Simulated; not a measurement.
# Simulated STM of Cr monolayer on Al(100), started antiferromagnetic

What would an STM show on Cr monolayer on Al(100), started antiferromagnetic at several biases?

Program: an electronic-structure code. Level of theory: plane-wave DFT, PBE, built-in PAW, in the first sound run; inputs show where later runs differ. Results are calculated unless marked as measured.

### Step 1. The structure

The cell holds 10 atoms: 8 Al and 2 Cr. Its edges and angles: a = 4.050 Å, b = 4.050 Å, c = 25.100 Å, α = 90.0°, β = 90.0°, γ = 90.0°. Vacuum lies along c.

### Step 2. Relaxing the slab

The structure is relaxed first, because levels and dipoles at a surface follow the positions of the outer atoms.

Input file input.yaml:

```yaml
crystal:
  lattice:
    - [4.05, 0.0, 0.0]
    - [0.0, 4.05, 0.0]
    - [0.0, 0.0, 25.1]
  atoms:
    - { symbol: Al, position: [0.0, 0.0, 0.3386454183] }
    - { symbol: Al, position: [0.5, 0.5, 0.3386454183] }
    - { symbol: Al, position: [0.0, 0.5, 0.4193227092] }
    - { symbol: Al, position: [0.5, 0.0, 0.4193227092] }
    - { symbol: Al, position: [0.0, 0.0, 0.5] }
    - { symbol: Al, position: [0.5, 0.5, 0.5] }
    - { symbol: Al, position: [0.0, 0.5, 0.5806772908] }
    - { symbol: Al, position: [0.5, 0.0, 0.5806772908] }
    - { symbol: Cr, position: [0.0, 0.0, 0.6613545817], spin: 3.0 }
    - { symbol: Cr, position: [0.5, 0.5, 0.6613545817], spin: -3.0 }
magnetization:
  spin_polarized: true
kpoints:
  mp_grid: { grid: [7, 7, 1] }
hamiltonian:
  xc: pbe
scf:
  occupations: { method: fermi_dirac, width: 0.1 }
  convergence: { dr2_threshold: 1.0e-08 }
efield:
  axis: 3
  dipole_correction: true
  ramp_position: 0.97
  ramp_width: 0.06
relax:
  f_tol: 0.015
  max_steps: 90
  constraints: [{ sites: [0, 1, 2, 3] }]
output:
  write_potential: true
  write_density: true
  volumetric_format: npy
```

Command:

```console
dft run input.yaml --threads 4 --pin off --max-ram 6144MiB --backend cpu --events-out ev --progress --plain --runs-dir out
```

Numbers of over 12 decimals in the logs are rounded to 6 here.

The program printed:

```text
Engine: dft, aarch64-unknown-linux-gnu
Pseudopotentials: kind: paw
Pseudopotential: Al, paw, valence charge 3, recommended cutoff 420 eV (normal), Al.paw
Pseudopotential: Cr, paw, valence charge 14, recommended cutoff 420 eV (normal), Cr.paw
Functional definition: PBE
  parameter kappa = 0.804
  parameter beta = 0.066725
  exchange = pbe_x(kappa = kappa, mu = beta*pi^2/3)
  correlation = pbe_c(beta = beta)
Crystal: 10 atoms, lattice volume = 411.703 Å³
Basis set: ecut = 420 eV, 8099 PW (Γ), exchange–correlation on 60×60×360 points (8 copies of the dense FFT grid, shifted against one another)
Bands: 39, of which v1, the nominal top of the filled ones, is band 26 counted from 1 (25 counted from 0)
Symmetry: 8 space group operations
k-points: 10 of 49
Non-local potential: Al, projectors of the file, l = 0: 2, l = 1: 2, l = 2: 1
Non-local potential: Cr, projectors of the file, l = 0: 3, l = 1: 2, l = 2: 3, l = 3: 1
PAW form: soft (Blöchl's): semilocal exchange-correlation on the pseudo side does not see the compensation charge
PAW one-centre angular grid: Al, 110 points (default); XC on 64 Gauss nodes
PAW one-centre angular grid: Cr, 590 points (default); XC on 64 Gauss nodes
Initial density: superposition of atomic densities (neutral atoms: chi_scale 0, normalization atom)
Starting moments: Σ|m| = 6 μB on 2 of 10 sites
Initial wavefunctions: pseudopotential atomic-orbital guess
Functional: x = pbe(κ = 0.804, μ = 0.219515), c = pbe(β = 0.066725)
SCF iter   1: F=—  HF=-11053.129760 eV  |F-HF|=—  |Δ(HF+E_count)|=         —  Δρ=2.69e-2 (↑2.69e-2 ↓2.69e-2)  dr2=4.75e1  dr2_m=2.43e-2  M=-0.000 μB ∫|m|=6.043 μB  β_m=0.30  ethr=3.10e-3  p=-0.000 e·Å  D=-7.62e-8 V/Å  ΔV_dip=0.00 eV  dr2_dipole=5.59e0  V_vac-E_F(+/−)=6.35/6.35 eV  ⟨swp⟩=9.7  Hψ=4342  notcnv=0
Mixer restart at iter 1: flushing history
efield: sawtooth ramp at fractional position 0.9700 (set: `efield.ramp_position`, or a place that a band, a saddle search or an elastic batch's reference lends), width 0.0600; the density the first Hamiltonian is built on has a dipole p = -0.000 e·Å; the dipole correction subtracts the counter field D = -7.62e-8 V/Å, which shifts the + side's vacuum level by +0.00 eV against the − side's; the planar-averaged density in the ramp window peaks in size at 5.2e-6 e/Å³
preconditioner: auto → LDOS  [metal: Δε(μ)=0.047 eV  Ē_g=5.445 eV  σ=0.100 eV  W_gap=0.12  n_scr=50 (ndim 8)  ℏωp=11.0 eV  f_vac=0.488  D(μ)=6.32/eV (n_scr^D=32)]
spin=Collinear: LDOS preconditioning applied to the charge; magnetization (m = ρ↑ − ρ↓) channel mixes plain (no charge-response kernel on spin).
SCF iter   2: F=—  HF=-11051.768543 eV  |F-HF|=—  |Δ(HF+E_count)|=    1.36e0  Δρ=1.51e-2 (↑1.51e-2 ↓1.51e-2)  dr2=1.91e1  dr2_m=1.80e-1  M=0.000 μB ∫|m|=6.416 μB  β_m=0.47  ethr=3.10e-3  p=-0.023 e·Å  D=-1.02e-2 V/Å  ΔV_dip=0.26 eV  dr2_dipole=2.87e0  V_vac-E_F(+/−)=5.89/5.64 eV  ⟨swp⟩=4.2  Hψ=1845  notcnv=0
density mixer auto → msr1: a metal under ldos (density of states about μ 1.47 of a free-electron gas's, 50 screened modes)
SCF iter   3: F=—  HF=-11051.436444 eV  |F-HF|=—  |Δ(HF+E_count)|=   3.32e-1  Δρ=7.62e-3 (↑7.60e-3 ↓7.62e-3)  dr2=2.20e-1  dr2_m=2.01e-1  M=0.000 μB ∫|m|=7.072 μB  β_m=0.59  ethr=3.10e-3  p=-0.030 e·Å  D=-1.31e-2 V/Å  ΔV_dip=0.33 eV  dr2_dipole=4.98e-2  V_vac-E_F(+/−)=4.84/4.52 eV  ⟨swp⟩=3.6  Hψ=1889  notcnv=0
SCF iter   4: F=—  HF=-11051.824850 eV  |F-HF|=—  |Δ(HF+E_count)|=         —  Δρ=1.10e-2 (↑1.10e-2 ↓1.10e-2)  dr2=1.69e-1  dr2_m=4.16e-1  M=0.000 μB ∫|m|=7.942 μB  β_m=0.59  ethr=4.23e-4  p=-0.025 e·Å  D=-1.09e-2 V/Å  ΔV_dip=0.27 eV  dr2_dipole=7.11e-3  V_vac-E_F(+/−)=4.64/4.37 eV  ⟨swp⟩=3.5  Hψ=1616  notcnv=0  defer=2
SCF iter   5: F=—  HF=-11051.733632 eV  |F-HF|=—  |Δ(HF+E_count)|=   9.12e-2  Δρ=2.68e-3 (↑2.68e-3 ↓2.67e-3)  dr2=3.94e-2  dr2_m=2.03e-2  M=0.000 μB ∫|m|=7.950 μB  β_m=0.65  ethr=3.24e-4  p=-0.015 e·Å  D=-6.58e-3 V/Å  ΔV_dip=0.17 eV  dr2_dipole=7.07e-4  V_vac-E_F(+/−)=4.53/4.37 eV  ⟨swp⟩=2.1  Hψ=1248  notcnv=0
SCF iter   6: F=—  HF=-11051.731959 eV  |F-HF|=—  |Δ(HF+E_count)|=   1.67e-3  Δρ=3.23e-4 (↑3.23e-4 ↓3.19e-4)  dr2=2.26e-3  dr2_m=2.86e-4  M=-0.000 μB ∫|m|=7.927 μB  β_m=0.74  ethr=7.58e-5  p=-0.008 e·Å  D=-3.38e-3 V/Å  ΔV_dip=0.08 eV  dr2_dipole=7.22e-4  V_vac-E_F(+/−)=4.45/4.37 eV  ⟨swp⟩=2.2  Hψ=1365  notcnv=0
SCF iter   7: F=—  HF=-11051.732603 eV  |F-HF|=—  |Δ(HF+E_count)|=   6.44e-4  Δρ=1.69e-4 (↑1.69e-4 ↓1.59e-4)  dr2=2.28e-4  dr2_m=8.52e-5  M=0.000 μB ∫|m|=7.936 μB  β_m=0.82  ethr=4.36e-6  p=-0.006 e·Å  D=-2.68e-3 V/Å  ΔV_dip=0.07 eV  dr2_dipole=1.03e-6  V_vac-E_F(+/−)=4.43/4.36 eV  ⟨swp⟩=2.2  Hψ=1189  notcnv=0
SCF iter   8: F=—  HF=-11051.732662 eV  |F-HF|=—  |Δ(HF+E_count)|=   5.89e-5  Δρ=5.86e-5 (↑5.86e-5 ↓4.33e-5)  dr2=6.86e-5  dr2_m=4.48e-6  M=-0.000 μB ∫|m|=7.939 μB  β_m=0.80  ethr=4.38e-7  p=-0.005 e·Å  D=-2.05e-3 V/Å  ΔV_dip=0.05 eV  dr2_dipole=1.58e-5  V_vac-E_F(+/−)=4.40/4.35 eV  ⟨swp⟩=2.5  Hψ=1366  notcnv=0
SCF iter   9: F=—  HF=-11051.732662 eV  |F-HF|=—  |Δ(HF+E_count)|=   3.01e-8  Δρ=1.31e-5 (↑8.00e-6 ↓1.31e-5)  dr2=3.81e-6  dr2_m=2.68e-7  M=0.000 μB ∫|m|=7.941 μB  β_m=0.90  ethr=1.32e-7  p=-0.005 e·Å  D=-2.01e-3 V/Å  ΔV_dip=0.05 eV  dr2_dipole=1.71e-6  V_vac-E_F(+/−)=4.40/4.35 eV  ⟨swp⟩=1.8  Hψ=930  notcnv=0
SCF iter  10: F=—  HF=-11051.732663 eV  |F-HF|=—  |Δ(HF+E_count)|=   1.62e-6  Δρ=1.14e-5 (↑2.63e-6 ↓1.14e-5)  dr2=7.82e-7  dr2_m=1.26e-7  M=-0.000 μB ∫|m|=7.942 μB  β_m=0.73  ethr=7.32e-9  p=-0.004 e·Å  D=-1.93e-3 V/Å  ΔV_dip=0.05 eV  dr2_dipole=1.52e-8  V_vac-E_F(+/−)=4.40/4.35 eV  ⟨swp⟩=2.0  Hψ=1096  notcnv=0
SCF iter  11: F=—  HF=-11051.732663 eV  |F-HF|=—  |Δ(HF+E_count)|=   3.60e-8  Δρ=2.72e-6 (↑1.86e-6 ↓2.72e-6)  dr2=1.38e-7  dr2_m=8.70e-9  M=-0.000 μB ∫|m|=7.942 μB  β_m=0.74  ethr=1.50e-9  p=-0.004 e·Å  D=-1.92e-3 V/Å  ΔV_dip=0.05 eV  dr2_dipole=1.50e-8  V_vac-E_F(+/−)=4.40/4.35 eV  ⟨swp⟩=2.2  Hψ=1043  notcnv=0
SCF iter  12: F=—  HF=-11051.732663 eV  |F-HF|=—  |Δ(HF+E_count)|=   1.63e-8  Δρ=7.58e-7 (↑7.58e-7 ↓5.60e-7)  dr2=3.64e-9  dr2_m=1.20e-9  M=-0.000 μB ∫|m|=7.942 μB  β_m=0.87  ethr=2.65e-10  p=-0.004 e·Å  D=-1.92e-3 V/Å  ΔV_dip=0.05 eV  dr2_dipole=1.04e-9  V_vac-E_F(+/−)=4.40/4.35 eV  ⟨swp⟩=2.1  Hψ=1059  notcnv=0
SCF iter  13: F=-11051.732663 eV  HF=-11051.732663 eV  |F-HF|=2.44e-9  |Δ(HF+E_count)|=   6.66e-9  Δρ=3.51e-7 (↑3.51e-7 ↓1.97e-7)  dr2=2.44e-9  dr2_m=1.41e-10  M=0.000 μB ∫|m|=7.942 μB  ethr=6.99e-12  p=-0.004 e·Å  D=-1.91e-3 V/Å  ΔV_dip=0.05 eV  dr2_dipole=7.44e-10  V_vac-E_F(+/−)=4.40/4.35 eV  ⟨swp⟩=5.8  Hψ=4657  notcnv=0
[...]
efield: sawtooth ramp at fractional position 0.9700 (set: `efield.ramp_position`, or a place that a band, a saddle search or an elastic batch's reference lends), width 0.0600; the density the first Hamiltonian is built on has a dipole p = 0.000 e·Å; the dipole correction subtracts the counter field D = 2.09e-4 V/Å, which shifts the + side's vacuum level by -0.01 eV against the − side's; the planar-averaged density in the ramp window peaks in size at 4.8e-6 e/Å³
preconditioner: auto → LDOS  [metal: Δε(μ)=0.104 eV  Ē_g=5.338 eV  σ=0.100 eV  W_gap=0.25  n_scr=40 (ndim 8)  ℏωp=11.0 eV  f_vac=0.501  D(μ)=5.74/eV (n_scr^D=24)]
spin=Collinear: LDOS preconditioning applied to the charge; magnetization (m = ρ↑ − ρ↓) channel mixes plain (no charge-response kernel on spin).
SCF iter   2: F=—  HF=-11051.859519 eV  |F-HF|=—  |Δ(HF+E_count)|=   7.95e-5  Δρ=1.46e-4 (↑1.46e-4 ↓1.45e-4)  dr2=2.30e-4  dr2_m=5.87e-5  M=0.000 μB ∫|m|=7.735 μB  β_m=0.55  ethr=7.50e-7  p=0.000 e·Å  D=2.08e-4 V/Å  ΔV_dip=-0.01 eV  dr2_dipole=1.46e-5  V_vac-E_F(+/−)=4.36/4.36 eV  ⟨swp⟩=2.1  Hψ=1145  notcnv=0
density mixer auto → msr1: a metal under ldos (density of states about μ 1.28 of a free-electron gas's, 50 screened modes)
SCF iter   3: F=—  HF=-11051.859543 eV  |F-HF|=—  |Δ(HF+E_count)|=   2.39e-5  Δρ=3.17e-5 (↑3.17e-5 ↓3.16e-5)  dr2=1.18e-5  dr2_m=2.92e-6  M=0.000 μB ∫|m|=7.733 μB  β_m=0.67  ethr=4.42e-7  p=0.000 e·Å  D=1.30e-4 V/Å  ΔV_dip=-0.00 eV  dr2_dipole=4.26e-7  V_vac-E_F(+/−)=4.36/4.36 eV  ⟨swp⟩=2.3  Hψ=1179  notcnv=0
SCF iter   4: F=—  HF=-11051.859551 eV  |F-HF|=—  |Δ(HF+E_count)|=   8.79e-6  Δρ=1.09e-5 (↑1.09e-5 ↓1.08e-5)  dr2=4.04e-7  dr2_m=3.58e-7  M=0.000 μB ∫|m|=7.732 μB  β_m=0.76  ethr=2.27e-8  p=0.000 e·Å  D=1.22e-4 V/Å  ΔV_dip=-0.00 eV  dr2_dipole=3.98e-12  V_vac-E_F(+/−)=4.36/4.36 eV  ⟨swp⟩=2.4  Hψ=1304  notcnv=0
SCF iter   5: F=—  HF=-11051.859552 eV  |F-HF|=—  |Δ(HF+E_count)|=   1.05e-6  Δρ=4.40e-6 (↑4.40e-6 ↓4.39e-6)  dr2=1.57e-7  dr2_m=3.93e-8  M=0.000 μB ∫|m|=7.732 μB  β_m=0.72  ethr=7.77e-10  p=0.000 e·Å  D=1.23e-4 V/Å  ΔV_dip=-0.00 eV  dr2_dipole=3.05e-9  V_vac-E_F(+/−)=4.36/4.36 eV  ⟨swp⟩=2.8  Hψ=1530  notcnv=0
SCF iter   6: F=—  HF=-11051.859553 eV  |F-HF|=—  |Δ(HF+E_count)|=   1.58e-7  Δρ=1.49e-6 (↑1.49e-6 ↓1.46e-6)  dr2=2.78e-8  dr2_m=6.25e-9  M=0.000 μB ∫|m|=7.731 μB  β_m=0.72  ethr=3.03e-10  p=0.000 e·Å  D=1.24e-4 V/Å  ΔV_dip=-0.00 eV  dr2_dipole=8.57e-9  V_vac-E_F(+/−)=4.36/4.36 eV  ⟨swp⟩=2.2  Hψ=1304  notcnv=0
SCF iter   7: F=—  HF=-11051.859553 eV  |F-HF|=—  |Δ(HF+E_count)|=   1.32e-8  Δρ=5.47e-7 (↑5.47e-7 ↓5.29e-7)  dr2=2.58e-8  dr2_m=6.05e-10  M=0.000 μB ∫|m|=7.731 μB  β_m=0.80  ethr=5.35e-11  p=0.000 e·Å  D=1.25e-4 V/Å  ΔV_dip=-0.00 eV  dr2_dipole=1.23e-8  V_vac-E_F(+/−)=4.36/4.36 eV  ⟨swp⟩=2.0  Hψ=1150  notcnv=0
SCF iter   8: F=-11051.859553 eV  HF=-11051.859553 eV  |F-HF|=1.42e-9  |Δ(HF+E_count)|=   6.80e-9  Δρ=1.68e-7 (↑1.31e-7 ↓1.68e-7)  dr2=1.21e-9  dr2_m=4.08e-11  M=0.000 μB ∫|m|=7.731 μB  ethr=1.92e-11  p=0.000 e·Å  D=1.25e-4 V/Å  ΔV_dip=-0.00 eV  dr2_dipole=3.87e-10  V_vac-E_F(+/−)=4.36/4.36 eV  ⟨swp⟩=7.3  Hψ=4364  notcnv=0
SCF 4 converged in 8 iterations: F = -11051.859553 eV  dr2 = 1.21e-9
relax step   4: F+E_penalty+E_count = -11051.85955260 eV  Δ(F+E_penalty+E_count) = -1.332e-4 eV  max|allowed force component| = 1.161e-3 eV/Å  Δτ_max = 0.0077 Å  (8 SCF iters, accepted)
NSCF: frozen V_eff on 10 k-points
the band table was solved once a step of the walk had ended and its energy, with any forces and stress, was formed, with the checks that follow a solve (3747 applications of the Hamiltonian). They found nothing against the state; the energy, forces and stress were not computed again (output.eigenvalues in the input reference)
WARN: The output density's exchange-correlation potential varies sharply where the density is thin. Do not read a vacuum level from v_tot or v_xc, or from such a field of the output density. On a cell that repeats whose density bears no net charge and no dipole along the vacuum's axis use v_es (v_loc + v_h of the components); under efield.dipole_correction with no amplitude use v_es + v_field, which holds any externa [...]
SCF converged after 8 iterations
Magnetization: 0.0000 μB (26.0000 up, 26.0000 down)
Absolute magnetization: 7.7351 μB (∫|ρ↑−ρ↓|, with the PAW one-centre terms)
Spin contamination: 3.7248 ħ² per cell (⟨S²⟩ above its minimum at these occupations)
Per-site moments (μB) at R_I (Å): [(-0.014450, 1.181310), (0.014450, 1.181310), (-6.587492436443642e-11, 1.181310), (-6.587476923464023e-11, 1.181310), (0.016143, 1.181310), (-0.016143, 1.181310), (1.0506074964105347e-8, 1.126090), (1.0506074819568333e-8, 1.126090), (3.360384, 1.126090), (-3.360384, 1.126090)]
Free energy (F): -11051.859553 eV
Harris-Foulkes:  -11051.859553 eV  (|F-HF|=1.42e-9)
Internal energy: -11051.667546 eV  (E = F + TS)
E sigma→0 (E₀):  -11051.763549 eV
Entropy (-TS):   -0.192007 eV (-19.201 meV/atom)
Fermi energy:    1.037609 eV
Dipole field:    D = 0.000107 V/Å  (p = 0.000243 e·Å, saw-weighted, corrected)
Work function:   Φ+ = 4.3602 eV   Φ− = 4.3629 eV
Levels:          The Fermi level and band energies are counted from a zero that moves with the ramp; work functions are not
--- Per-component energies (eV) ---
  E_band       = -858.837709
  E_kinetic    = 855.447367
  E_local      = -28515.666792  (includes V_loc(G=0)·N_el)
  E_nonlocal   = 252.341155
  E_hartree    = 13822.603969
  E_xc         = -587.514343
  E_vxc        = -574.715266  (∫ρ·V_xc dr)
  E_paw        = -6137.605624  (= ΣΔE_a)
  E_vpaw       = -521.436966  (= ΣTr[D̂ρ^β])
  E_aug_tail   = 0.000690  (compensation charges beyond the density's cutoff)
  E_efield     = 0.000000  (sawtooth field / dipole correction)
  E_vefield    = -0.009422  (∫n·V_field dr)
  E_ewald      = 9258.726032
  E_smearing   = -0.192007  (= −TS)
  E_closure    = 0.000000  (closes the sum)
  Σ components = -11051.859553   (vs F -11051.859553, Δ=0.00e0)
--- Forces (eV/Å), atoms counted from 1 ---
  atom   1  Al     0.00000000     0.00000000    -0.13744943
  atom   2  Al    -0.00000000     0.00000000    -0.13744943
  atom   3  Al     0.00000000     0.00000000     0.13895369
  atom   4  Al     0.00000000     0.00000000     0.13895369
  atom   5  Al    -0.00000000     0.00000000    -0.00110560
  atom   6  Al    -0.00000000     0.00000000    -0.00110559
  atom   7  Al    -0.00000000     0.00000000     0.00076854
  atom   8  Al     0.00000000     0.00000000     0.00076854
  atom   9  Cr    -0.00000000     0.00000000    -0.00116096
  atom  10  Cr    -0.00000000     0.00000000    -0.00115868
  max |Σ_I F_I| component: 1.48e-5 eV/Å
--- Band table (eV; the first three rows and the last of 20) ---
  k-point 0 ↑: bands = [... 22 lower, 0.2491, 0.2491, 0.2994, 1.1235, 1.4443, 1.6625, 1.6625, 2.4553, ... 9 higher]
  k-point 1 ↑: bands = [... 22 lower, 0.3611, 0.4347, 0.5308, 1.4833, 1.7227, 2.0480, 2.1722, 2.5003, ... 9 higher]
  k-point 2 ↑: bands = [... 22 lower, 0.5947, 0.6717, 0.6961, 1.1164, 1.8121, 1.8861, 2.3420, 2.4220, ... 9 higher]
  k-point 9 ↓: bands = [... 22 lower, -0.3252, -0.2835, -0.0817, 0.1123, 0.5584, 0.5845, 1.0131, 1.5985, ... 9 higher]
--- Relaxed structure (4 steps of the walk, 4 accepted, 0 SCFs on fresh bases) ---
  F+E_penalty+E_count = -11051.85955260 eV   max|allowed force component| = 1.161e-3 eV/Å
  atoms:
    - { symbol: Al, position: [0.0, 0.0, 0.3386454183] }
    - { symbol: Al, position: [0.5, 0.5, 0.3386454183] }
    - { symbol: Al, position: [0.0, 0.5, 0.419323] }
    - { symbol: Al, position: [0.5, 0.0, 0.419323] }
    - { symbol: Al, position: [0, 0.0, 0.502689] }
    - { symbol: Al, position: [0.5, 0.5, 0.502689] }
    - { symbol: Al, position: [0, 0.5, 0.585502] }
    - { symbol: Al, position: [0.5, 0.0, 0.585502] }
    - { symbol: Cr, position: [0, 0.0, 0.658442] }
    - { symbol: Cr, position: [0.5, 0.5, 0.658442] }
```

It took 44 s on 4 threads of Arm Neoverse V1, shared host; peak memory 0.94 GiB; 2.8 min of CPU time.

The steps of the relaxation:

```csv
step,energy less that of the first step (eV),largest force component (eV/Å)
1,0.0000,0.6224
2,-0.1151,0.1999
3,-0.1268,0.0214
4,-0.1269,0.0012
```

The run keeps the 8 symmetry operations that it works with, so distortions that break them were not tested.

The atoms that moved most (Å):

```csv
atom,dx,dy,dz,length
Al7,0.000,0.000,0.121,0.121
Al8,0.000,0.000,0.121,0.121
Cr10,0.000,0.000,-0.073,0.073
Cr9,0.000,0.000,-0.073,0.073
Al6,0.000,0.000,0.068,0.068
Al5,0.000,0.000,0.068,0.068
```

Numbers from this step:

- energy at zero smearing: -11051.7635 eV
- work function, upper face: 4.360 eV
- dipole along the normal: 2.43e-4 e·Å

Site moment by atom:

```csv
atom,site moment (μB)
Al1,-0.01
Al2,0.01
Al3,0.00
Al4,0.00
Al5,0.02
Al6,-0.02
Al7,0.00
Al8,0.00
Cr9,3.36
Cr10,-3.36
```

The relaxation took 4 steps and lowered the energy by 0.13 eV; the largest force on the free atoms ends at 0.0012 eV/Å.

The work function of the upper face is 4.36 eV.

(Part 1 of 5 ends here.)

[Logs are printed without paths, hosts, clocks, repeated set-up lines and the standing remarks that a program may print on its own settings, such as how far it seeks lower states.]

[Hosts, paths, dates, database ids (printed as entryN), source tags and the programs' standing remarks are cut or masked in the printed files.]
